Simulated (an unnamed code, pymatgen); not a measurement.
## Powder indexing, worked

Radiation: neutrons of λ = 1.622 Å. One phase. It contains Rh, Si and H.

Calculated pattern (pymatgen): kinematic powder neutron diffraction, constant wavelength, bound coherent scattering lengths of natural elements, Lorentz factor 1/(sin² θ cos θ), nuclear scattering alone, no thermal factor. Listed are lines of intensity 1 or more between 0° and 70°, the first 20.

| 2θ (°) | I |
| --- | --- |
| 28.278 | 100.0 |
| 31.300 | 9.4 |
| 33.737 | 5.7 |
| 34.034 | 1.3 |
| 36.977 | 28.0 |
| 42.034 | 1.2 |
| 42.675 | 61.4 |
| 44.816 | 11.4 |
| 45.200 | 6.5 |
| 46.908 | 26.1 |
| 48.677 | 4.7 |
| 50.162 | 12.2 |
| 51.242 | 1.6 |
| 53.449 | 20.7 |
| 55.155 | 10.6 |
| 55.931 | 6.6 |
| 56.511 | 6.8 |
| 57.769 | 9.4 |
| 58.490 | 4.5 |
| 58.802 | 4.8 |

Find the lattice, the cell and the symmetry.

A cell with monoclinic axes accounts for every line: 1/d² = h²a*² + k²b*² + l²c*² + 2hl a*c* cos β*. Least squares over the listed lines gives a*² = 0.071073, b*² = 0.130217, c*² = 0.022680 and 2a*c* cos β* = 0.016885 Å⁻².

| 2θ (°) | 1/d² obs | hkl | 1/d² calc |
| --- | --- | --- | --- |
| 28.278 | 0.09072 | 002 | 0.09072 |
| 31.300 | 0.11064 | 101 | 0.11064 |
| 33.737 | 0.12802 | 1 0 -2 | 0.12802 |
| 34.034 | 0.13022 | 010 | 0.13022 |
| 36.977 | 0.15289 | 011 | 0.15290 |
| 42.034 | 0.19556 | 102 | 0.19556 |
| 42.675 | 0.20129 | 110 | 0.20129 |
| 44.816 | 0.22093 | 012 | 0.22094 |
| 45.200 | 0.22454 | 1 0 -3 | 0.22454 |
| 46.908 | 0.24085 | 111 | 0.24085 |
| 48.677 | 0.25824 | 1 1 -2 | 0.25824 |
| 50.162 | 0.27320 | 2 0 -1 | 0.27320 |
| 51.242 | 0.28429 | 200 | 0.28429 |
| 53.449 | 0.30747 | 2 0 -2 | 0.30747 |
| 55.155 | 0.32585 | 103 | 0.32585 |
| 55.931 | 0.33434 | 013 | 0.33434 |
| 56.511 | 0.34074 | 201 | 0.34074 |
| 57.769 | 0.35476 | 1 1 -3 | 0.35476 |
| 58.490 | 0.36288 | 004 | 0.36289 |
| 58.802 | 0.36642 | 1 0 -4 | 0.36642 |

Cell: a = 3.8368 Å, b = 2.7712 Å, c = 6.7920 Å, β = 102.14°; volume 70.6 Å³. Other choices of a and c in the same plane describe the same lattice.

In the true structure no condition holds for general hkl: the lattice is primitive. The space group sets no further condition on zones or rows. Absences alone leave P2, Pm and P2/m; intensities must choose among them.

The lines alone don't give the cell's content. In the model, 2 formula units of SiH2Rh fill the cell, 8.8 Å³ a site, density 6.26 g/cm³.

The pattern was computed from this structure, SiH₂Rh, P2/m (no. 10):

```
site  atom       x    y       z
  2m    Rh  0.6083    0  0.8023
  2n    Si  0.0592  1/2  0.6870
  1c     H       0    0     1/2
  1e     H     1/2  1/2       0
  1g     H     1/2    0     1/2
  1a     H       0    0       0
```

The structure is made up (other elements in a known structure type) and was relaxed with DFT (PBE) in that symmetry; it need not be stable.

Wall times of the underlying runs (SiH2Rh), all on 4 threads of AMD EPYC 7R13 (Zen 3), shared host:

| program | run | level | atoms | k-mesh | cutoff | wall time |
| --- | --- | --- | --- | --- | --- | --- |
| pymatgen | neutron powder pattern | – | – | – | – | 2.4 s |
| unnamed code | cell relaxation | PBE | 8 | 6×9×6 | 420 eV | 75 s |

[Logs are printed without paths, hosts, clocks, repeated set-up lines and the standing remarks that a program may print on its own settings, such as how far it seeks lower states.]

[A formula made up here can match a known compound.]
